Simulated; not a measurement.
# C(111) with SH on 25 % of the top atoms and H on the rest: bands and core levels

Aim: core-level components, unfolded bands and work function of C(111) with SH on 25 % of the top atoms and H on the rest.

Main program and level: unnamed code; DFT, PBE, plane-wave PAW, default files, scalar-relativistic.

## (1) The starting structure

The cell holds 33 atoms: 8 H, 1 S and 24 C. Cell: a = 5.044 Å, b = 5.044 Å, c = 21.804 Å, α = 90.0°, β = 90.0°, γ = 60.0°. It derives from C. How the cell was made: terminated face; group: SH; share of top atoms: 0.25; rest: H; oxygen in back bonds: 0; lower face: H. Regions: ad, 5 atoms (1 S and 4 H); L1, 4 atoms (4 C); L2, 4 atoms (4 C); L3, 4 atoms (4 C); mid, 4 atoms (4 C); rest, 12 atoms (8 C and 4 H). Vacuum lies along c.

## (2) Relaxation

The cut or typed positions aren't at rest, and spectra shift with geometry, so the relaxation comes first. 12 atoms are held to stand for the bulk. A dipole correction cancels the field between unlike faces.

Input file input.yaml:

```yaml
crystal:
  lattice:
    - [5.044499777, 0.0, 0.0]
    - [2.5222498885, 4.3686649563, 0.0]
    - [0.0, 0.0, 21.8036689229]
  atoms:
    - { symbol: H, position: [0.257706424, 0.0, 0.678953115] }
    - { symbol: S, position: [0.0, 0.0, 0.665193962] }
    - { symbol: H, position: [0.5, 0.0, 0.63125472] }
    - { symbol: H, position: [0.0, 0.5, 0.63125472] }
    - { symbol: H, position: [0.5, 0.5, 0.63125472] }
    - { symbol: C, position: [0.0, 0.0, 0.584473602] }
    - { symbol: C, position: [0.5, 0.0, 0.584473602] }
    - { symbol: C, position: [0.0, 0.5, 0.584473602] }
    - { symbol: C, position: [0.5, 0.5, 0.584473602] }
    - { symbol: C, position: [0.833333333, 0.333333333, 0.560860508] }
    - { symbol: C, position: [0.333333333, 0.333333333, 0.560860508] }
    - { symbol: C, position: [0.833333333, 0.833333333, 0.560860508] }
    - { symbol: C, position: [0.333333333, 0.833333333, 0.560860508] }
    - { symbol: C, position: [0.833333333, 0.333333333, 0.490021223] }
    - { symbol: C, position: [0.333333333, 0.333333333, 0.490021223] }
    - { symbol: C, position: [0.833333333, 0.833333333, 0.490021223] }
    - { symbol: C, position: [0.333333333, 0.833333333, 0.490021223] }
    - { symbol: C, position: [0.166666667, 0.166666667, 0.466408128] }
    - { symbol: C, position: [0.666666667, 0.166666667, 0.466408128] }
    - { symbol: C, position: [0.166666667, 0.666666667, 0.466408128] }
    - { symbol: C, position: [0.666666667, 0.666666667, 0.466408128] }
    - { symbol: C, position: [0.166666667, 0.166666667, 0.395568844] }
    - { symbol: C, position: [0.666666667, 0.166666667, 0.395568844] }
    - { symbol: C, position: [0.166666667, 0.666666667, 0.395568844] }
    - { symbol: C, position: [0.666666667, 0.666666667, 0.395568844] }
    - { symbol: C, position: [0.0, 0.0, 0.371955749] }
    - { symbol: C, position: [0.5, 0.0, 0.371955749] }
    - { symbol: C, position: [0.0, 0.5, 0.371955749] }
    - { symbol: C, position: [0.5, 0.5, 0.371955749] }
    - { symbol: H, position: [0.0, 0.0, 0.321046885] }
    - { symbol: H, position: [0.5, 0.0, 0.321046885] }
    - { symbol: H, position: [0.0, 0.5, 0.321046885] }
    - { symbol: H, position: [0.5, 0.5, 0.321046885] }
kpoints:
  mp_grid: { grid: [6, 6, 1] }
scf:
  occupations: { method: fermi_dirac, width: 0.02 }
  n_extra_bands: 23
hamiltonian:
  xc: pbe
  pseudopotentials: { kind: paw }
output:
  forces: true
  write_potential: true
  volumetric_format: []
efield:
  axis: 3
  dipole_correction: true
relax:
  f_tol: 0.03
  max_steps: 70
  constraints: [{ sites: [21, 22, 23, 24, 25, 26, 27, 28, 29, 30, 31, 32] }]
```

On the command line:

```bash
$ dft run input.yaml --threads 4 --pin off --max-ram 11264MiB --backend cpu --events-out ev --progress --plain --runs-dir out
```

Numbers of over 12 decimals in the logs are rounded to 6 here.

The log of the run:

```text
scf.n_extra_bands = 23 over 55 filled bands (N_el = 110.0): the run solves 78 bands
Engine: dft, aarch64-unknown-linux-gnu
Pseudopotentials: kind: paw
Pseudopotential: H, paw, valence charge 1, recommended cutoff 420 eV (normal), H.paw
Pseudopotential: S, paw, valence charge 6, recommended cutoff 420 eV (normal), S.paw
Pseudopotential: C, paw, valence charge 4, recommended cutoff 420 eV (normal), C.paw
Functional definition: PBE
  parameter kappa = 0.804
  parameter beta = 0.066725
  exchange = pbe_x(kappa = kappa, mu = beta*pi^2/3)
  correlation = pbe_c(beta = beta)
Crystal: 33 atoms, lattice volume = 480.503 Å³
Basis set: ecut = 420 eV, 9499 PW (Γ), exchange–correlation on 72×72×300 points (8 copies of the dense FFT grid, shifted against one another)
Bands: 78, of which v1, the nominal top of the filled ones, is band 55 counted from 1 (54 counted from 0)
Symmetry: 1 space group operations
Space group: P1 (ITA 1), of the structure as read, at distance tolerance 7.8e-5 Å
k-points: 20 of 36 (time reversal used)
Non-local potential: H, projectors of the file, l = 0: 2, l = 1: 1
Non-local potential: S, projectors of the file, l = 0: 2, l = 1: 2, l = 2: 2
Non-local potential: C, projectors of the file, l = 0: 2, l = 1: 2, l = 2: 1
PAW form: soft (Blöchl's): semilocal exchange-correlation on the pseudo side does not see the compensation charge
PAW one-centre angular grid: H, 110 points (default); XC on 64 Gauss nodes
PAW one-centre angular grid: S, 110 points (default); XC on 64 Gauss nodes
PAW one-centre angular grid: C, 110 points (default); XC on 64 Gauss nodes
Initial density: superposition of atomic densities (neutral atoms: chi_scale 0, normalization atom), corrected by the library's trained network
Initial wavefunctions: pseudopotential atomic-orbital guess
Functional: x = pbe(κ = 0.804, μ = 0.219515), c = pbe(β = 0.066725)
SCF iter   1: F=—  HF=-7049.682520 eV  |F-HF|=—  |Δ(HF+E_count)|=         —  Δρ=3.34e-3  dr2=1.45e-1  ethr=1.77e-3  p=0.028 e·Å  D=1.04e-2 V/Å  ΔV_dip=-0.23 eV  dr2_dipole=5.15e-2  V_vac-E_F(+/−)=2.84/3.06 eV  ⟨swp⟩=16.4  Hψ=13179  notcnv=0  defer=166
efield: sawtooth ramp at fractional position 0.9500 (placed from the atoms, in the widest stretch of the axis that holds none; the zero of the levels goes with the place), width 0.1000; the density the first Hamiltonian is built on has a dipole p = 0.028 e·Å; the dipole correction subtracts the counter field D = 1.04e-2 V/Å, which shifts the + side's vacuum level by -0.23 eV against the − side's; the planar-averaged density in the ramp window peaks in size at 1.3e-4 e/Å³
preconditioner: auto → Resta (q_TF=auto, 2.134 Å⁻¹)  ε∞=2.4  [insulator: Δε(μ)=3.130 eV  Ē_g=14.908 eV  σ=0.020 eV  W_gap=1.00  n_scr=80 (ndim 8)  ℏωp=17.8 eV  f_vac=0.558  D(μ)=0.00/eV (n_scr^D=0)  ε∞_Penn≈2.4  vacuum switching on, ρ_ref=1.6e-2 e/Å³]
SCF iter   2: F=—  HF=-7049.653262 eV  |F-HF|=—  |Δ(HF+E_count)|=   2.93e-2  Δρ=2.26e-3  dr2=2.03e-2  ethr=1.32e-4  p=-0.097 e·Å  D=-3.66e-2 V/Å  ΔV_dip=0.80 eV  dr2_dipole=3.82e-4  V_vac-E_F(+/−)=3.26/2.46 eV  ⟨swp⟩=3.4  Hψ=2568  notcnv=0  defer=365
SCF iter   3: F=—  HF=-7049.653963 eV  |F-HF|=—  |Δ(HF+E_count)|=   7.02e-4  Δρ=1.11e-3  dr2=4.42e-3  ethr=1.85e-5  p=-0.094 e·Å  D=-3.52e-2 V/Å  ΔV_dip=0.77 eV  dr2_dipole=2.95e-4  V_vac-E_F(+/−)=3.15/2.39 eV  ⟨swp⟩=3.0  Hψ=2225  notcnv=0  defer=365
SCF iter   4: F=—  HF=-7049.655224 eV  |F-HF|=—  |Δ(HF+E_count)|=   1.26e-3  Δρ=1.70e-4  dr2=2.97e-4  ethr=4.02e-6  p=-0.114 e·Å  D=-4.31e-2 V/Å  ΔV_dip=0.94 eV  dr2_dipole=1.48e-5  V_vac-E_F(+/−)=3.18/2.24 eV  ⟨swp⟩=3.9  Hψ=2543  notcnv=0  defer=365
iter 5 did not close the SCF: its close was put off for the readings that it lacked (scf_convergence_deferred on its scf_iter line)
SCF iter   5: F=-7049.655217 eV  HF=-7049.655206 eV  |F-HF|=1.07e-5  |Δ(HF+E_count)|=   1.78e-5  Δρ=6.90e-5  dr2=2.09e-5  ethr=2.70e-7  p=-0.113 e·Å  D=-4.27e-2 V/Å  ΔV_dip=0.93 eV  dr2_dipole=9.12e-7  V_vac-E_F(+/−)=3.16/2.23 eV  ⟨swp⟩=2.1  Hψ=2501  notcnv=0  defer=365
SCF iter   6: F=-7049.655222 eV  HF=-7049.655224 eV  |F-HF|=2.13e-6  |Δ(HF+E_count)|=   1.80e-5  Δρ=2.72e-5  dr2=4.42e-6  ethr=1.90e-8  p=-0.114 e·Å  D=-4.30e-2 V/Å  ΔV_dip=0.94 eV  dr2_dipole=1.25e-7  V_vac-E_F(+/−)=3.17/2.23 eV  ⟨swp⟩=10.8  Hψ=14139  notcnv=0
SCF 1 converged in 6 iterations: F = -7049.655222 eV  dr2 = 4.42e-6
  greatest PAW one-centre occupation: 0.860 electrons in one spin orbital (limit 2), on the S atom at site 1 (counted from 0), in its partial waves of l = 0
relax step   1: F+E_penalty+E_count = -7049.65522182 eV  Δ(F+E_penalty+E_count) = +0.000e0 eV  max|allowed force component| = 4.085e0 eV/Å  Δτ_max = 0.0000 Å  (6 SCF iters, dr2 threshold 2.25e-5 eV, accepted)
Initial density: handed on by an earlier stage of this run
Initial wavefunctions: those handed on with the density
iter 1 solved again at ethr=1.73e-4 eV; its pass at ethr=3.10e-3 eV (dr2=1.90e-1 eV) is discarded
SCF iter   1: F=—  HF=-7050.194324 eV  |F-HF|=—  |Δ(HF+E_count)|=         —  Δρ=8.61e-3  dr2=1.82e-1  ethr=1.73e-4  p=-0.114 e·Å  D=-4.30e-2 V/Å  ΔV_dip=0.94 eV  dr2_dipole=3.64e-4  V_vac-E_F(+/−)=3.17/2.23 eV  ⟨swp⟩=2.0  Hψ=6478  notcnv=0  defer=374
efield: sawtooth ramp at fractional position 0.9500 (handed on by an earlier solve), width 0.1000; the density the first Hamiltonian is built on has a dipole p = -0.114 e·Å; the dipole correction subtracts the counter field D = -4.30e-2 V/Å, which shifts the + side's vacuum level by +0.94 eV against the − side's; the planar-averaged density in the ramp window peaks in size at 7.2e-7 e/Å³
preconditioner: auto → Resta (q_TF=auto, 2.134 Å⁻¹)  ε∞=2.4  [insulator: Δε(μ)=2.862 eV  Ē_g=14.765 eV  σ=0.020 eV  W_gap=1.00  n_scr=80 (ndim 8)  ℏωp=17.8 eV  f_vac=0.560  D(μ)=0.00/eV (n_scr^D=0)  ε∞_Penn≈2.4  vacuum switching on, ρ_ref=1.6e-2 e/Å³]
SCF iter   2: F=—  HF=-7050.163854 eV  |F-HF|=—  |Δ(HF+E_count)|=   3.05e-2  Δρ=4.24e-3  dr2=3.74e-2  ethr=1.65e-4  p=-0.104 e·Å  D=-3.92e-2 V/Å  ΔV_dip=0.86 eV  dr2_dipole=1.43e-4  V_vac-E_F(+/−)=3.10/2.25 eV  ⟨swp⟩=2.4  Hψ=1863  notcnv=0  defer=374
SCF iter   3: F=—  HF=-7050.161611 eV  |F-HF|=—  |Δ(HF+E_count)|=   2.24e-3  Δρ=7.56e-4  dr2=2.53e-3  ethr=3.40e-5  p=-0.117 e·Å  D=-4.41e-2 V/Å  ΔV_dip=0.96 eV  dr2_dipole=3.78e-4  V_vac-E_F(+/−)=3.19/2.23 eV  ⟨swp⟩=3.0  Hψ=2464  notcnv=0  defer=374
[...]
SCF iter   2: F=—  HF=-7050.273369 eV  |F-HF|=—  |Δ(HF+E_count)|=   3.96e-6  Δρ=1.30e-5  dr2=5.39e-7  ethr=4.84e-9  p=-0.133 e·Å  D=-5.02e-2 V/Å  ΔV_dip=1.10 eV  dr2_dipole=8.48e-8  V_vac-E_F(+/−)=3.35/2.26 eV  ⟨swp⟩=2.0  Hψ=1841  notcnv=0  defer=359
SCF iter   3: F=—  HF=-7050.273369 eV  |F-HF|=—  |Δ(HF+E_count)|=   2.06e-8  Δρ=7.43e-6  dr2=1.24e-7  ethr=9.09e-11  p=-0.133 e·Å  D=-5.02e-2 V/Å  ΔV_dip=1.09 eV  dr2_dipole=1.21e-9  V_vac-E_F(+/−)=3.35/2.26 eV  ⟨swp⟩=10.6  Hψ=11482  notcnv=0
SCF iter   4: F=-7050.273369 eV  HF=-7050.273369 eV  |F-HF|=1.14e-8  |Δ(HF+E_count)|=   4.45e-8  Δρ=2.56e-6  dr2=2.73e-8  ethr=9.09e-11  p=-0.133 e·Å  D=-5.02e-2 V/Å  ΔV_dip=1.09 eV  dr2_dipole=1.75e-9  V_vac-E_F(+/−)=3.35/2.26 eV  ⟨swp⟩=9.8  Hψ=10322  notcnv=0
SCF 16 converged in 4 iterations: F = -7050.273369 eV  dr2 = 2.73e-8
relax step  16: F+E_penalty+E_count = -7050.27336885 eV  Δ(F+E_penalty+E_count) = -3.714e-6 eV  max|allowed force component| = 1.825e-2 eV/Å  Δτ_max = 0.0000 Å  (4 SCF iters, accepted)
NSCF: frozen V_eff on 20 k-points
the band table was solved once a step of the walk had ended and its energy, with any forces and stress, was formed, with the checks that follow a solve (12063 applications of the Hamiltonian). They found nothing against the state; the energy, forces and stress were not computed again (output.eigenvalues in the input reference)
WARN: The output density's exchange-correlation potential varies sharply where the density is thin. Do not read a vacuum level from v_tot or v_xc, or from such a field of the output density. On a cell that repeats whose density bears no net charge and no dipole along the vacuum's axis use v_es (v_loc + v_h of the components); under efield.dipole_correction with no amplitude use v_es + v_field, which holds any externa [...]
SCF converged after 4 iterations
Free energy (F): -7050.273369 eV
Harris-Foulkes:  -7050.273369 eV  (|F-HF|=1.14e-8)
Internal energy: -7050.273369 eV  (E = F + TS)
E sigma→0 (E₀):  -7050.273369 eV
Fermi energy:    2.749906 eV
Dipole field:    D = -0.050151 V/Å  (p = -0.133173 e·Å, saw-weighted, corrected)
Work function:   Φ+ = 3.3493 eV   Φ− = 2.2557 eV
Levels:          The Fermi level and band energies are counted from a zero that moves with the ramp; work functions are not
--- Per-component energies (eV) ---
  E_band       = -756.103512
  E_kinetic    = 2426.625844
  E_local      = -81723.975679  (includes V_loc(G=0)·N_el)
  E_nonlocal   = 682.745484
  E_hartree    = 39829.662475
  E_xc         = -1336.551126
  E_vxc        = -1629.060807  (∫ρ·V_xc dr)
  E_paw        = -2986.185720  (= ΣΔE_a)
  E_vpaw       = -170.471467  (= ΣTr[D̂ρ^β])
  E_aug_tail   = -0.010413  (compensation charges beyond the density's cutoff)
  E_efield     = 0.003339  (sawtooth field / dipole correction)
  E_vefield    = -1.291985  (∫n·V_field dr)
  E_ewald      = 36057.412427
  E_smearing   = -0.000000  (= −TS)
  E_closure    = 0.000000  (closes the sum)
  Σ components = -7050.273369   (vs F -7050.273369, Δ=0.00e0)
--- Forces (eV/Å), atoms counted from 1 ---
  atom   1  H     -0.00062305     0.00030435     0.00283678
  atom   2  S     -0.00103457    -0.00143448    -0.00281118
  atom   3  H     -0.00156926     0.00079959    -0.00114102
  atom   4  H      0.00042842    -0.00014250     0.00097528
  atom   5  H     -0.00047639    -0.00003693     0.00075728
  atom   6  C     -0.00463199     0.00735956    -0.00643664
  atom   7  C      0.00779851    -0.01043694    -0.00349187
  atom   8  C     -0.01065370     0.00160689     0.00422656
  atom   9  C      0.00433687     0.00101614     0.00994998
  atom  10  C      0.00318863    -0.00474183    -0.00944894
  atom  11  C     -0.00255081     0.00621687    -0.00460625
  atom  12  C      0.01825361    -0.00193416     0.01440137
  atom  13  C     -0.01192723     0.00491718    -0.00432502
  atom  14  C      0.00158271     0.00323357    -0.01018200
  atom  15  C     -0.00060119    -0.00881521    -0.00352146
  atom  16  C     -0.00811703     0.00352401     0.00709680
  atom  17  C      0.00987461     0.00312633    -0.00161662
  atom  18  C     -0.00112186    -0.00003472     0.00235211
  atom  19  C      0.00058149     0.00092050     0.00017860
  atom  20  C      0.00147708     0.00153074     0.00490679
  atom  21  C      0.00162629     0.00233968    -0.00221804
  atom  22  C     -0.01863173    -0.03895307    -0.91683448
  atom  23  C      0.02101517    -0.01198838    -0.94818963
  atom  24  C      0.02365504     0.03080308    -0.92124663
  atom  25  C     -0.03155414     0.01180248    -0.78253452
  atom  26  C     -0.00049957     0.00050212     0.74598217
  atom  27  C      0.00019889     0.00350722     0.78402879
  atom  28  C      0.00325341    -0.00216083     0.81033175
  atom  29  C     -0.00269864    -0.00209783     0.78145924
  atom  30  H      0.00024897    -0.00046063     0.10983304
  atom  31  H     -0.00003892    -0.00364149     0.11219111
  atom  32  H     -0.00348811     0.00182589     0.11495233
  atom  33  H      0.00267352     0.00150455     0.11199493
  max |Σ_I F_I| component: 1.49e-4 eV/Å
--- Band table (eV; the first three rows and the last of 20) ---
  k-point 0: bands = [... 51 lower, 0.2459, 0.3025, 1.2997, 1.3090, 4.1811, 4.7294, 5.2779, 5.7262, ... 19 higher]
  k-point 1: bands = [... 51 lower, -0.0697, 0.1204, 0.6076, 1.0432, 4.3532, 4.9060, 5.2888, 5.9077, ... 19 higher]
  k-point 2: bands = [... 51 lower, -0.8051, -0.3656, 0.2745, 0.4055, 4.8477, 5.1975, 5.3667, 6.4001, ... 19 higher]
  k-point 19: bands = [... 51 lower, -0.6547, -0.4134, -0.3555, 0.3175, 5.1835, 5.5336, 5.6154, 5.6370, ... 19 higher]
--- Relaxed structure (16 steps of the walk, 15 accepted, 0 SCFs on fresh bases) ---
  F+E_penalty+E_count = -7050.27336885 eV   max|allowed force component| = 1.825e-2 eV/Å
  atoms:
    - { symbol: H, position: [0.274707, -0.138305, 0.684931] }
    - { symbol: S, position: [-0.027604, 0.013847, 0.672164] }
    - { symbol: H, position: [0.504245, 0.00197465, 0.633889] }
    - { symbol: H, position: [-1.455951107354192e-5, 0.500070, 0.633834] }
    - { symbol: H, position: [0.504165, 0.493658, 0.633878] }
    - { symbol: C, position: [-0.000447794, 9.17117163067036e-5, 0.585237] }
    - { symbol: C, position: [0.500618, 0.000377689, 0.583348] }
    - { symbol: C, position: [0.000432238, 0.499757, 0.583344] }
    - { symbol: C, position: [0.500707, 0.498803, 0.583337] }
    - { symbol: C, position: [0.833795, 0.333432, 0.561368] }
    - { symbol: C, position: [0.333349, 0.333251, 0.560703] }
    - { symbol: C, position: [0.833668, 0.832653, 0.561325] }
    - { symbol: C, position: [0.333806, 0.833011, 0.562093] }
    - { symbol: C, position: [0.833983, 0.331983, 0.490092] }
    - { symbol: C, position: [0.333489, 0.333221, 0.489860] }
    - { symbol: C, position: [0.833979, 0.833878, 0.490059] }
    - { symbol: C, position: [0.331856, 0.833976, 0.490302] }
    - { symbol: C, position: [0.166658, 0.166552, 0.466429] }
    - { symbol: C, position: [0.666788, 0.166551, 0.466343] }
    - { symbol: C, position: [0.166647, 0.666677, 0.466419] }
    - { symbol: C, position: [0.666587, 0.666618, 0.466806] }
    - { symbol: C, position: [0.166667, 0.166667, 0.395568844] }
    - { symbol: C, position: [0.666666667, 0.166667, 0.395568844] }
    - { symbol: C, position: [0.166667, 0.666666667, 0.395568844] }
    - { symbol: C, position: [0.666667, 0.666666667, 0.395568844] }
    - { symbol: C, position: [0.0, 0.0, 0.371956] }
    - { symbol: C, position: [0.5, 0.0, 0.371956] }
    - { symbol: C, position: [2.7755575615628914e-17, 0.500000, 0.371956] }
    - { symbol: C, position: [0.5, 0.500000, 0.371956] }
    - { symbol: H, position: [0.0, 0.0, 0.321046885] }
    - { symbol: H, position: [0.5, 0.0, 0.321046885] }
    - { symbol: H, position: [2.7755575615628914e-17, 0.500000, 0.321046885] }
    - { symbol: H, position: [0.5, 0.500000, 0.321046885] }
```

It took 3.6 min on 4 threads of Arm Neoverse V2, shared host; peak memory 1.3 GiB.

The steps of the relaxation:

```tsv
step	energy less that of the first step (eV)	largest force component (eV/Å)
1	0.0000	4.0849
2	-0.5061	1.2390
3	-0.5928	0.6958
4	-0.5966	0.2884
5	-0.6091	0.1353
6	-0.6105	0.1163
7	-0.6112	0.1330
8	-0.6125	0.1746
9	-0.6146	0.1392
10	-0.6039	0.6987
11	-0.6162	0.0711
12	-0.6170	0.0375
13	-0.6177	0.0279
14	-0.6178	0.1126
15	-0.6181	0.0179
16	-0.6181	0.0183
```

Relaxation step 10 was tried and not accepted.

The atoms that moved most (Å):

```tsv
atom	dx	dy	dz	length
H1	-0.263	-0.604	0.130	0.672
S2	-0.104	0.060	0.152	0.194
H3	0.026	0.009	0.057	0.064
H5	0.005	-0.028	0.057	0.064
H4	0.000	0.000	0.056	0.056
C13	0.002	-0.001	0.027	0.027
C9	0.001	-0.005	-0.025	0.025
C7	0.004	0.002	-0.025	0.025
```

Final coordinates:

```cif
data_structure
_symmetry_space_group_name_H-M 'P 1'
_symmetry_Int_Tables_number 1
_cell_length_a 5.0445
_cell_length_b 5.0445
_cell_length_c 21.8037
_cell_angle_alpha 90.000
_cell_angle_beta 90.000
_cell_angle_gamma 60.000
_cell_volume 480.50
loop_
_atom_site_label
_atom_site_type_symbol
_atom_site_fract_x
_atom_site_fract_y
_atom_site_fract_z
_atom_site_occupancy
H1 H 0.27471 0.86170 0.68493 1
S2 S 0.97240 0.01385 0.67216 1
H3 H 0.50425 0.00197 0.63389 1
H4 H 0.99999 0.50007 0.63383 1
H5 H 0.50416 0.49366 0.63388 1
C6 C 0.99955 0.00009 0.58524 1
C7 C 0.50062 0.00038 0.58335 1
C8 C 0.00043 0.49976 0.58334 1
C9 C 0.50071 0.49880 0.58334 1
C10 C 0.83380 0.33343 0.56137 1
C11 C 0.33335 0.33325 0.56070 1
C12 C 0.83367 0.83265 0.56132 1
C13 C 0.33381 0.83301 0.56209 1
C14 C 0.83398 0.33198 0.49009 1
C15 C 0.33349 0.33322 0.48986 1
C16 C 0.83398 0.83388 0.49006 1
C17 C 0.33186 0.83398 0.49030 1
C18 C 0.16666 0.16655 0.46643 1
C19 C 0.66679 0.16655 0.46634 1
C20 C 0.16665 0.66668 0.46642 1
C21 C 0.66659 0.66662 0.46681 1
C22 C 0.16667 0.16667 0.39557 1
C23 C 0.66667 0.16667 0.39557 1
C24 C 0.16667 0.66667 0.39557 1
C25 C 0.66667 0.66667 0.39557 1
C26 C 0.00000 0.00000 0.37196 1
C27 C 0.50000 0.00000 0.37196 1
C28 C 0.00000 0.50000 0.37196 1
C29 C 0.50000 0.50000 0.37196 1
H30 H 0.00000 0.00000 0.32105 1
H31 H 0.50000 0.00000 0.32105 1
H32 H 0.00000 0.50000 0.32105 1
H33 H 0.50000 0.50000 0.32105 1
```

Numbers from this step:

| Property | Result |
| --- | --- |
| free energy | -7050.2734 eV |
| Fermi energy | 2.750 eV |
| symmetry operations | 1 |
| gap on the k-mesh | 2.872 eV |
| ionisation potential, upper face | 4.791 eV |
| upper vacuum level less the lowest empty level (Kohn–Sham affinity) | 1.918 eV |
| ionisation potential, lower face | 3.696 eV |

The relaxation ends 19 meV an atom lower, with a largest force component of 0.018 eV/Å on the free atoms.

(Part 1 of 3 ends here.)

[Logs are printed without paths, hosts, clocks, repeated set-up lines and the standing remarks that a program may print on its own settings, such as how far it seeks lower states.]

[Hosts, paths, dates, database ids (printed as entryN), source tags and the programs' standing remarks are cut or masked in the printed files.]

[Maps of the electrostatic potential energy from the program leave out the sawtooth potential of an applied field or a dipole correction, so their vacuum need not be flat; work functions include it.]
